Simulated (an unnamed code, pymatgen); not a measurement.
# Co₂Sn₂Rh: calculated diffraction lines

```cif
data_sample
_cell_length_a 3.21365
_cell_length_b 3.21365
_cell_length_c 15.36036
_cell_angle_alpha 90.0000
_cell_angle_beta 90.0000
_cell_angle_gamma 90.0000
_space_group_name_H-M_alt 'I4/mmm'
_space_group_IT_number 139
loop_
_space_group_symop_operation_xyz
  'x,y,z'
  '-x,-y,-z'
  '-y,x,z'
  'y,-x,-z'
  '-x,-y,z'
  'x,y,-z'
  'y,-x,z'
  '-y,x,-z'
  'x,-y,-z'
  '-x,y,z'
  '-y,-x,-z'
  'y,x,z'
  '-x,y,-z'
  'x,-y,z'
  'y,x,-z'
  '-y,-x,z'
  'x+1/2,y+1/2,z+1/2'
  '-x+1/2,-y+1/2,-z+1/2'
  '-y+1/2,x+1/2,z+1/2'
  'y+1/2,-x+1/2,-z+1/2'
  '-x+1/2,-y+1/2,z+1/2'
  'x+1/2,y+1/2,-z+1/2'
  'y+1/2,-x+1/2,z+1/2'
  '-y+1/2,x+1/2,-z+1/2'
  'x+1/2,-y+1/2,-z+1/2'
  '-x+1/2,y+1/2,z+1/2'
  '-y+1/2,-x+1/2,-z+1/2'
  'y+1/2,x+1/2,z+1/2'
  '-x+1/2,y+1/2,-z+1/2'
  'x+1/2,-y+1/2,z+1/2'
  'y+1/2,x+1/2,-z+1/2'
  '-y+1/2,-x+1/2,z+1/2'
loop_
_atom_site_label
_atom_site_type_symbol
_atom_site_fract_x
_atom_site_fract_y
_atom_site_fract_z
_atom_site_occupancy
  Sn1 Sn 0.000000 0.000000 0.39184 1
  Rh1 Rh 0.000000 0.000000 0.000000 1
  Co1 Co 0.000000 0.500000 0.250000 1
```

The structure is made up (other elements in a known structure type) and was relaxed with DFT (PBEsol) in that symmetry; it need not be stable.

Give the powder pattern for Cu Kα (mean) X-rays, λ = 1.54184 Å, 2θ from 10° to 90° (lines of intensity 1 or more; isotropic B of 0.63 Å² (Sn), 0.59 Å² (Rh) and 0.71 Å² (Co)).

| 2θ (°) | d (Å) | I | hkl |
| --- | --- | --- | --- |
| 11.522 | 7.6802 | 4.4 | 002 |
| 28.373 | 3.1455 | 15.0 | 101 |
| 32.906 | 2.7219 | 73.9 | 103 |
| 35.051 | 2.5601 | 8.7 | 006 |
| 39.663 | 2.2724 | 23.1 | 110 |
| 40.627 | 2.2206 | 100.0 | 105 |
| 41.439 | 2.1790 | 65.0 | 112 |
| 46.433 | 1.9556 | 31.9 | 114 |
| 47.345 | 1.9200 | 20.6 | 008 |
| 50.353 | 1.8122 | 4.1 | 107 |
| 53.953 | 1.6995 | 2.7 | 116 |
| 57.342 | 1.6068 | 31.9 | 200 |
| 60.250 | 1.5360 | 2.4 | 0 0 10 |
| 61.521 | 1.5073 | 3.8 | 109 |
| 63.424 | 1.4666 | 4.5 | 118 |
| 65.197 | 1.4309 | 2.4 | 211 |
| 67.716 | 1.3837 | 15.6 | 213 |
| 69.006 | 1.3610 | 3.7 | 206 |
| 72.627 | 1.3018 | 30.7 | 215 |
| 74.572 | 1.2726 | 23.0 | 1 1 10 |
| 77.455 | 1.2323 | 16.0 | 208 |
| 79.766 | 1.2023 | 1.9 | 217 |
| 85.455 | 1.1362 | 8.8 | 220 |
| 87.946 | 1.1103 | 3.2 | 2 0 10 |
| 88.080 | 1.1090 | 7.2 | 1 0 13 |
| 89.057 | 1.0993 | 2.5 | 219 |
| 89.279 | 1.0972 | 1.1 | 0 0 14 |

The strongest lines are 105 at 40.63°, 103 at 32.91° and 112 at 41.44°. These are simulated lines (pymatgen; kinematic powder X-ray diffraction, neutral independent atoms without anomalous dispersion, Lorentz-polarisation factor of an unpolarised beam without monochromator). The library's third form-factor coefficient of Sn was corrected from 2.118 to 2.78.

Intensity goes as |F|² × multiplicity × Lorentz-polarisation factor, with F = Σ f exp(−B s²) × Σ exp 2πi(hx + ky + lz) over the elements, s = sin θ/λ (f in electrons):

| hkl | s (Å⁻¹) | Sn: f·T × phase sum | Rh: f·T × phase sum | Co: f·T × phase sum | abs F | m | LP | I |
| --- | --- | --- | --- | --- | --- | --- | --- | --- |
| 105 | 0.225 | 37.64 × (3.87) | 33.48 × (2.00) | 19.50 × (0.00) | 212.6 | 8 | 13.9 | 100.0 |
| 008 | 0.260 | 35.31 × (2.65) | 31.48 × (2.00) | 18.10 × (4.00) | 228.9 | 2 | 9.9 | 20.5 |
| 006 | 0.195 | 39.64 × (-2.37) | 35.29 × (2.00) | 20.71 × (-4.00) | 106.3 | 2 | 19.3 | 8.7 |

For 105, |F| is 72 % of what all atoms in phase would give; for 006 it is 34 %.

Run times and hardware (Co2Sn2Rh), all on 4 threads of Arm Neoverse V1, shared host:

| program | run | level | atoms | k-mesh | cutoff | wall time |
| --- | --- | --- | --- | --- | --- | --- |
| pymatgen | X-ray powder pattern | – | – | – | – | 1.6 s |
| unnamed code | cell relaxation | PBEsol, spin-polarised | 5 | 9×9×9 | 420 eV | 5 min |

[Logs are printed without paths, hosts, clocks, repeated set-up lines and the standing remarks that a program may print on its own settings, such as how far it seeks lower states.]

[A formula made up here can match a known compound.]
